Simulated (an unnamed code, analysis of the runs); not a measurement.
# Scatterers in a linear Ga-Se chain, part 5 of 5

Wanted: T(E), conductance and thermopower of the chain with each of a few defects.

unnamed code; DFT PBE, plane waves, PAW; relaxation of a chain's period (the session's first sound run).

So far, conductance of the junction (G₀): step 5 (transmission between the leads, spin collinear, start atoms) 0.316; step 8 (transmission, spin none, start network) 0.374.

**10. Relaxing the junction, spin none, start network**

This step: DFT PBE, plane waves, PAW; relaxation of a junction in a chain, ends held (unnamed code).

System of this step: linear Ga-Se chain, one Ga replaced by Li. The cell holds 14 atoms: 6 Ga, 7 Se and 1 Li. Its edges and angles: a = 7.500 Å, b = 7.500 Å, c = 33.484 Å, α = 90.0°, β = 90.0°, γ = 90.0°. Regions: held atoms, 12 atoms (6 Ga and 6 Se); free atoms, 2 atoms (1 Li and 1 Se). Vacuum lies along a and b. The structure's axis is c.

2 atoms at the defect are free to relax, while 12 stay where the perfect chain has them, so that the ends still repeat as a lead.

input.yaml reads:

```yaml
crystal:
  lattice:
    - [7.5, 0.0, 0.0]
    - [0.0, 7.5, 0.0]
    - [0.0, 0.0, 33.4839827264]
  atoms:
    - { symbol: Ga, position: [0.5, 0.5, 0.0] }
    - { symbol: Se, position: [0.5, 0.5, 0.071198184] }
    - { symbol: Ga, position: [0.5, 0.5, 0.142396368] }
    - { symbol: Se, position: [0.5, 0.5, 0.213594552] }
    - { symbol: Ga, position: [0.5, 0.5, 0.284792736] }
    - { symbol: Se, position: [0.5, 0.5, 0.35599092] }
    - { symbol: Li, position: [0.5, 0.5, 0.428801816] }
    - { symbol: Se, position: [0.5, 0.5, 0.501612711] }
    - { symbol: Ga, position: [0.5, 0.5, 0.572810895] }
    - { symbol: Se, position: [0.5, 0.5, 0.64400908] }
    - { symbol: Ga, position: [0.5, 0.5, 0.715207264] }
    - { symbol: Se, position: [0.5, 0.5, 0.786405448] }
    - { symbol: Ga, position: [0.5, 0.5, 0.857603632] }
    - { symbol: Se, position: [0.5, 0.5, 0.928801816] }
kpoints:
  mp_grid: { grid: [1, 1, 2] }
scf:
  occupations: { method: fermi_dirac, width: 0.05 }
hamiltonian:
  xc: pbe
relax:
  constraints: [{ sites: [0, 1, 2, 3, 4, 5, 8, 9, 10, 11, 12, 13] }]
  f_tol: 0.03
  max_steps: 40
```

Started as:

```
dft run input.yaml --threads 4 --pin off --max-ram 8192MiB --backend cpu --events-out ev --progress --plain --runs-dir out
```

Numbers of over 12 decimals in the logs are rounded to 6 here.

The program printed:

```text
[...]
Crystal: 14 atoms, lattice volume = 1883.474 Å³
Basis set: ecut = 420 eV, 36863 PW (Γ), exchange–correlation on 108×108×450 points (8 copies of the dense FFT grid, shifted against one another)
Bands: 116, of which v1, the nominal top of the filled ones, is band 97 counted from 1 (96 counted from 0)
Symmetry: 8 space group operations
k-points: 2
[...]
SCF iter   1: F=—  HF=-61184.260043 eV  |F-HF|=—  |Δ(HF+E_count)|=         —  Δρ=3.06e-3  dr2=3.28e-1  ethr=1.77e-3  ⟨swp⟩=6.0  Hψ=845  notcnv=0  defer=1
[...]
SCF iter   9: F=-61184.164569 eV  HF=-61184.164576 eV  |F-HF|=7.11e-6  |Δ(HF+E_count)|=   1.06e-6  Δρ=7.42e-6  dr2=7.63e-6  ethr=1.17e-8  ⟨swp⟩=4.0  Hψ=809  notcnv=0
SCF 1 converged in 9 iterations: F = -61184.164569 eV  dr2 = 7.63e-6
[...]
relax step   1: F+E_penalty+E_count = -61184.16456923 eV  Δ(F+E_penalty+E_count) = +0.000e0 eV  max|allowed force component| = 1.699e0 eV/Å  Δτ_max = 0.0000 Å  (9 SCF iters, dr2 threshold 2.25e-5 eV, accepted)
[...]
SCF iter   8: F=-61184.323758 eV  HF=-61184.323805 eV  |F-HF|=4.68e-5  |Δ(HF+E_count)|=   6.16e-6  Δρ=2.52e-5  dr2=5.74e-5  ethr=5.18e-8  ⟨swp⟩=3.0  Hψ=712  notcnv=0
SCF 2 converged in 8 iterations: F = -61184.323758 eV  dr2 = 5.74e-5
relax step   2: F+E_penalty+E_count = -61184.32375838 eV  Δ(F+E_penalty+E_count) = -1.592e-1 eV  max|allowed force component| = 2.590e-1 eV/Å  Δτ_max = 0.1505 Å  (8 SCF iters, dr2 threshold 1.00e-4 eV, accepted)
SCF iter   1: F=—  HF=-61184.328647 eV  |F-HF|=—  |Δ(HF+E_count)|=         —  Δρ=2.68e-4  dr2=6.10e-3  ethr=2.36e-5  ⟨swp⟩=2.5  Hψ=445  notcnv=0  defer=23
[...]
SCF iter   8: F=-61184.326788 eV  HF=-61184.326789 eV  |F-HF|=1.36e-6  |Δ(HF+E_count)|=   4.31e-7  Δρ=4.39e-6  dr2=1.59e-6  ethr=2.17e-9  ⟨swp⟩=4.0  Hψ=694  notcnv=0
SCF 3 converged in 8 iterations: F = -61184.326788 eV  dr2 = 1.59e-6
relax step   3: F+E_penalty+E_count = -61184.32678765 eV  Δ(F+E_penalty+E_count) = -3.029e-3 eV  max|allowed force component| = 3.227e-2 eV/Å  Δτ_max = 0.0197 Å  (8 SCF iters, dr2 threshold 4.19e-6 eV, accepted)
SCF iter   1: F=—  HF=-61184.327590 eV  |F-HF|=—  |Δ(HF+E_count)|=         —  Δρ=7.25e-5  dr2=2.89e-4  ethr=1.23e-5  ⟨swp⟩=2.0  Hψ=334  notcnv=0  defer=23
[...]
SCF iter   8: F=-61184.327037 eV  HF=-61184.327037 eV  |F-HF|=7.82e-8  |Δ(HF+E_count)|=   4.25e-9  Δρ=9.58e-7  dr2=8.14e-8  ethr=5.18e-11  ⟨swp⟩=4.0  Hψ=742  notcnv=0
SCF 4 converged in 8 iterations: F = -61184.327037 eV  dr2 = 8.14e-8
relax step   4: F+E_penalty+E_count = -61184.32703685 eV  Δ(F+E_penalty+E_count) = -2.492e-4 eV  max|allowed force component| = 3.280e-3 eV/Å  Δτ_max = 0.0144 Å  (8 SCF iters, accepted)
SCF converged after 8 iterations
Free energy (F): -61184.327037 eV
[...]
Internal energy: -61184.257107 eV  (E = F + TS)
E sigma→0 (E₀):  -61184.292072 eV
Entropy (-TS):   -0.069930 eV (-4.995 meV/atom)
Fermi energy:    -3.106318 eV
[...]
--- Forces (eV/Å), atoms counted from 1 ---
  atom   1  Ga     0.00000000     0.00000000     0.14014274
  atom   2  Se     0.00000000     0.00000000    -0.33688610
  atom   3  Ga     0.00000000     0.00000000     0.03273796
  atom   4  Se    -0.00000000     0.00000000     0.56133626
  atom   5  Ga     0.00000000     0.00000000     1.37460688
  atom   6  Se     0.00000000     0.00000000    -1.45808272
  atom   7  Li     0.00000000     0.00000000     0.00325859
  atom   8  Se     0.00000000     0.00000000     0.00328034
  atom   9  Ga    -0.00000000     0.00000000     0.26493174
  atom  10  Se    -0.00000000     0.00000000    -0.80767578
  atom  11  Ga    -0.00000000     0.00000000    -0.05219963
  atom  12  Se    -0.00000000     0.00000000     0.46233213
  atom  13  Ga    -0.00000000     0.00000000    -0.14374472
  atom  14  Se     0.00000000     0.00000000    -0.04408215
  max |Σ_I F_I| component: 4.45e-5 eV/Å
--- Relaxed structure (4 steps of the walk, 4 accepted, 0 SCFs on fresh bases) ---
  F+E_penalty+E_count = -61184.32703685 eV   max|allowed force component| = 3.280e-3 eV/Å
  atoms:
    - { symbol: Ga, position: [0.5, 0.5, -1.428571388168669e-10] }
    - { symbol: Se, position: [0.5, 0.5, 0.071198] }
    - { symbol: Ga, position: [0.5, 0.5, 0.142396] }
    - { symbol: Se, position: [0.5, 0.5, 0.213595] }
    - { symbol: Ga, position: [0.5, 0.5, 0.284793] }
    - { symbol: Se, position: [0.5, 0.5, 0.355991] }
    - { symbol: Li, position: [0.5, 0.5, 0.430203] }
    - { symbol: Se, position: [0.5, 0.5, 0.506615] }
    - { symbol: Ga, position: [0.5, 0.5, 0.572811] }
    - { symbol: Se, position: [0.5, 0.5, 0.644009] }
    - { symbol: Ga, position: [0.5, 0.5, 0.715207] }
    - { symbol: Se, position: [0.5, 0.5, 0.786405] }
    - { symbol: Ga, position: [0.5, 0.5, 0.857604] }
    - { symbol: Se, position: [0.5, 0.5, 0.928802] }
```

It took 20 s on 4 threads of Intel Xeon Platinum 8375C at 2.90GHz (Ice Lake), shared host; peak memory 2.6 GiB.

Step by step:

```tsv
step	energy less that of the first step (eV)	largest force component (eV/Å)
1	0.0000	1.6986
2	-0.1592	0.2590
3	-0.1622	0.0323
4	-0.1625	0.0033
```

The atoms that moved most (Å):

```tsv
atom	dx	dy	dz	length
Se8	0.000	0.000	0.168	0.168
Li7	0.000	0.000	0.047	0.047
```

Numbers from this step:

- energy at zero smearing: -61184.2921 eV

The largest force component on a free atom ends at 0.003 eV/Å, under the limit of 0.03. Li ends nearest to Se at 2.48 Å and Se at 2.56 Å.

**11. The open system, spin none, start network**

This step: DFT PBE, plane waves, PAW; transmission of a junction in a chain (unnamed code).

The transmission is computed for this geometry in the same way.

input.yaml reads:

```yaml
crystal:
  lattice:
    - [7.5, 0.0, 0.0]
    - [0.0, 7.5, 0.0]
    - [0.0, 0.0, 33.4839827264]
  atoms:
    - { symbol: Ga, position: [0.5, 0.5, -1.0e-10] }
    - { symbol: Se, position: [0.5, 0.5, 0.0711981839] }
    - { symbol: Ga, position: [0.5, 0.5, 0.1423963679] }
    - { symbol: Se, position: [0.5, 0.5, 0.2135945519] }
    - { symbol: Ga, position: [0.5, 0.5, 0.2847927364] }
    - { symbol: Se, position: [0.5, 0.5, 0.3559909204] }
    - { symbol: Li, position: [0.5, 0.5, 0.4302029431] }
    - { symbol: Se, position: [0.5, 0.5, 0.506615375] }
    - { symbol: Ga, position: [0.5, 0.5, 0.5728108954] }
    - { symbol: Se, position: [0.5, 0.5, 0.6440090799] }
    - { symbol: Ga, position: [0.5, 0.5, 0.7152072639] }
    - { symbol: Se, position: [0.5, 0.5, 0.7864054479] }
    - { symbol: Ga, position: [0.5, 0.5, 0.8576036319] }
    - { symbol: Se, position: [0.5, 0.5, 0.9288018159] }
kpoints:
  mp_grid: { grid: [1, 1, 4] }
scf:
  occupations: { method: fermi_dirac, width: 0.05 }
hamiltonian:
  xc: pbe
output:
  transmission:
    e_range: [-2, 2]
    de: 0.035
    kmesh: [1, 1]
    reduced_basis: true
    leads: [[12, 0]]
  dos: { projected: true, e_range: [-4, 3] }
  write_potential: true
  write_density: true
  volumetric_format: npy
```

The program printed:

```text
[...]
Crystal: 14 atoms, lattice volume = 1883.474 Å³
Basis set: ecut = 420 eV, 36863 PW (Γ)
Bands: 116, of which v1, the nominal top of the filled ones, is band 97 counted from 1 (96 counted from 0)
Symmetry: 8 space group operations
[...]
k-points: 3 of 4 (time reversal used)
[...]
SCF iter   1: F=—  HF=-61184.417465 eV  |F-HF|=—  |Δ(HF+E_count)|=         —  Δρ=2.97e-3  dr2=3.28e-1  ethr=1.77e-3  ⟨swp⟩=6.0  Hψ=1275  notcnv=0  defer=6
[...]
SCF iter  14: F=-61184.326468 eV  HF=-61184.326468 eV  |F-HF|=2.57e-8  |Δ(HF+E_count)|=   1.18e-8  Δρ=1.17e-6  dr2=5.07e-8  ethr=5.18e-11  ⟨swp⟩=10.7  Hψ=1265  notcnv=0
SCF 1 converged in 14 iterations: F = -61184.326468 eV  dr2 = 5.07e-8
[...]
transmission: 42 of 252 steps passed
transmission: 84 of 252 steps passed
[...]
transmission: 252 of 252 steps passed
[...]
SCF converged after 14 iterations
Free energy (F): -61184.326468 eV
[...]
Internal energy: -61184.255900 eV  (E = F + TS)
E sigma→0 (E₀):  -61184.291184 eV
Entropy (-TS):   -0.070568 eV (-5.041 meV/atom)
Fermi energy:    -3.106206 eV
[...]
--- Band table (eV) ---
  k-point 0: bands = [... 93 lower, -3.7520, -3.4413, -3.4413, -3.1228, -1.9583, -1.0310, -1.0310, -0.9897, ... 15 higher]
  k-point 1: bands = [... 93 lower, -3.7526, -3.4411, -3.4411, -3.1068, -1.9947, -1.0331, -1.0331, -0.9222, ... 15 higher]
  k-point 2: bands = [... 93 lower, -3.7532, -3.4409, -3.4409, -3.0904, -2.0293, -1.0352, -1.0352, -0.8478, ... 15 higher]
--- Transmission ---
  basis      : 497 plane waves across, 42 finite elements along
  points     : 1, standing for a mesh of 1 x 1
[...]
filled         : 35.3 meV under the level at which it is neutral
    channels       : 1.000000e0 a spin
[...]
junction   : crystal 0 to crystal 0, -0.49 to 28.22 Å
    transmission   : 2.120161e-3 a spin
[...]
conductance    : 2.9476e11 S/m² at 300 K (2.9506e11 on every other energy)
[...]
resistance     : 3.3853e0 Ω µm² beyond half of each lead's own
```

Elapsed: 54 s, on 4 threads; peak memory 2.8 GiB.

This step gave:

| Property | Result |
| --- | --- |
| energy at zero smearing | -61184.2912 eV |
| transmission at the energy nearest the Fermi level, one spin | 0.002120 |
| step of the lead's Hamiltonian | 116.4 meV |
| conductance of the junction | 0.002140 G₀ |

Transmission, one spin against energy, zero at the Fermi level:

energy (eV), transmission, one spin and a bar:
```
   -2.000     0.0001 
   -1.790     0.0001 
   -1.615     0.0001 
   -1.405     0.0003 
   -1.195     0.0023 ##
   -0.985     0.0131 ##############
   -0.950     0.0196 #####################
   -0.810     0.0006 #
   -0.600     0.0009 #
   -0.390     0.0012 #
   -0.215     0.0016 ##
   -0.005     0.0021 ##
    0.205     0.0029 ###
    0.415     0.0038 ####
    0.590     0.0049 #####
    0.800     0.0065 #######
    1.010     0.0087 #########
    1.185     0.0111 ############
    1.395     0.0149 ################
    1.605     0.0201 ######################
    1.815     0.0275 ##############################
```

Open channels of the lead, one spin against energy, zero at the Fermi level:

```tsv
energy (eV)	open channels of the lead, one spin
-2.00	1
-1.90	1
-1.79	1
-1.69	1
-1.58	3
-1.48	3
-1.37	3
-1.23	3
-1.12	3
-1.02	3
-0.92	1
-0.81	1
-0.70	1
-0.60	1
-0.49	1
-0.39	1
-0.28	1
-0.18	1
-0.07	1
-0.01	1
0.07	1
0.17	1
0.28	1
0.38	1
0.48	1
0.59	1
0.69	1
0.80	1
0.91	1
1.01	1
1.11	1
1.22	1
1.36	1
1.47	1
1.57	1
1.68	1
1.78	1
1.89	1
1.99	3
```

Projected DOS an atom over height of the atomic layer and energy from the Fermi level. Layers: Se Ga Se Ga Se Li Se Ga Se Ga Se Ga Se Ga (hydrogen named only where alone); broadened by a Gaussian of 0.15 eV, since few k-points sample the long cell.

Ten even steps from '0' (0.00 states/eV) to '9' (7.64 states/eV), each cell a mean:
```
00000000000000
00000000000000
00000000000000
00000000000000
00000000000000
00000000000000
00005000000000
00009020100000
00002080300000
40300040203030
41610021515040
51400001415151
20000000102131
00000000000000
00000000000000
00000000000000
00000000000000
00000000000000
00000000000000
00001000000000
00000000000000
00000010000000
```
Columns: height of the atomic layer (Å) from 2.38 to 33.5 (not evenly spaced); rows upwards: energy from the Fermi level (eV) from -3.98 to 1.47.

The conductance is 0.00214 G₀, with 1 channel a spin open in the lead. The lead's Hamiltonian steps by 116.4 meV, which the program calls too much for a lead. The largest term of the program's error estimate is 34 %.

**12. Conductance and thermopower from T(E)**

This step: Landauer integrals over the computed T(E), interpolated linearly between its energies (analysis of the runs above).

This step gave:

* conductance at 300 K, interpolated from T(E): 0.002140 G₀
* thermopower at 300 K: -10.55 μV/K

T(E) held rigid; rough near sharp steps of T(E). The conductance at 300 K by shift of the leads' level:

```tsv
shift of the leads' level (eV)	conductance at 300 K (G₀)
-1.65	1.2e-4
-1.55	1.5e-4
-1.40	3.5e-4
-1.30	0.00105
-1.20	0.00234
-1.10	0.00471
-0.95	0.0102
-0.85	0.00129
-0.75	6.9e-4
-0.65	8.0e-4
-0.50	0.00101
-0.40	0.00118
-0.30	0.00138
-0.15	0.00172
-0.05	0.00199
0.05	0.00230
0.15	0.00265
0.30	0.00327
0.40	0.00376
0.50	0.00432
0.65	0.00531
0.75	0.00609
0.85	0.00698
0.95	0.00801
1.10	0.00986
1.20	0.0113
1.30	0.0130
1.40	0.0150
1.55	0.0186
1.65	0.0216
```

T(E) held rigid; rough near sharp steps of T(E). Thermopower at 300 K against shift of the leads' level:

shift of the leads' level (eV), thermopower at 300 K (μV/K) and a bar from the least value:
```
    -1.65        -17 #######
    -1.55        -22 #######
    -1.40        -78 
    -1.30        -72 #
    -1.20        -50 ###
    -1.10        -60 ##
    -0.95         49 ###############
    -0.85        181 ##############################
    -0.75          3 #########
    -0.65        -12 ########
    -0.50        -12 ########
    -0.40        -11 ########
    -0.30        -11 ########
    -0.15        -11 ########
    -0.05        -11 ########
     0.05        -10 ########
     0.15        -10 ########
     0.30        -10 ########
     0.40        -10 ########
     0.50        -10 ########
     0.65        -10 ########
     0.75        -10 ########
     0.85        -10 ########
     0.95        -10 ########
     1.10        -10 ########
     1.20        -10 ########
     1.30        -10 ########
     1.40        -10 ########
     1.55        -11 ########
     1.65        -11 ########
```

The two levels move by half the bias each and T(E) is held rigid. The current from the zero-bias T(E) by bias:

```tsv
bias (V)	current from the zero-bias T(E) (μA)
0.000	0
0.100	0.0166
0.200	0.0333
0.300	0.0501
0.400	0.0672
0.500	0.0846
0.600	0.102
0.700	0.121
0.800	0.139
0.900	0.159
1.000	0.179
1.100	0.200
1.200	0.222
1.300	0.245
1.400	0.270
1.500	0.295
1.600	0.322
1.700	0.352
1.800	0.389
1.900	0.448
2.000	0.522
```

The thermopower is -10.6 μV/K. The Lorenz ratio is 1.00, where the Wiedemann-Franz law gives 1. Moving the level by up to 0.1 eV either way gives -11 to -10 μV/K.

**13. Results**

```yaml
conductance_of_the_perfect_wire: 1.000 G₀
conductance_one_ga_replaced_by_cr: 0.316 G₀
thermopower_one_ga_replaced_by_cr: -0.0924 μV/K
conductance_two_ga_replaced_by_tl_2_periods_apart: 0.374 G₀
thermopower_two_ga_replaced_by_tl_2_periods_apart: -0.235 μV/K
conductance_one_ga_replaced_by_li: 0.00214 G₀
thermopower_one_ga_replaced_by_li: -10.6 μV/K
```

**Reading.** The lowest conductance comes with one Ga replaced by Li (0.00214 G₀) and the highest with two Ga replaced by Tl, 2 periods apart (0.374 G₀). With one Ga replaced by Cr, 32 % of the conductance of that run's own lead (1.000 G₀) is left. With two Ga replaced by Tl, 2 periods apart, 37 % of the conductance of that run's own lead (1.000 G₀) is left. With one Ga replaced by Li, 0 % of the conductance of that run's own lead (1.000 G₀) is left, so it blocks most of the current. Transport is coherent and elastic here: the atoms are frozen, so scattering by vibrations plays no part. The free region is short: held atoms still bear up to 1.5 eV/Å after a relaxation. Spin-orbit coupling is left out, which matters for the bands of heavy atoms. No search over magnetic orders was made; another may lie lower. In 3 runs the program finds the step of the lead's Hamiltonian too large, so longer leads may change the transmission. One term of the program's error estimate for a conductance, of a junction or of the perfect wire, reaches 34 % in this session. A cell with an odd number of electrons ran without spin; a level of the scatterer near the Fermi level could split if spin were allowed.

[Logs are printed without paths, hosts, clocks, repeated set-up lines and the standing remarks that a program may print on its own settings, such as how far it seeks lower states.]

[Hosts, paths, dates, database ids (printed as entryN), source tags and the programs' standing remarks are cut or masked in the printed files.]
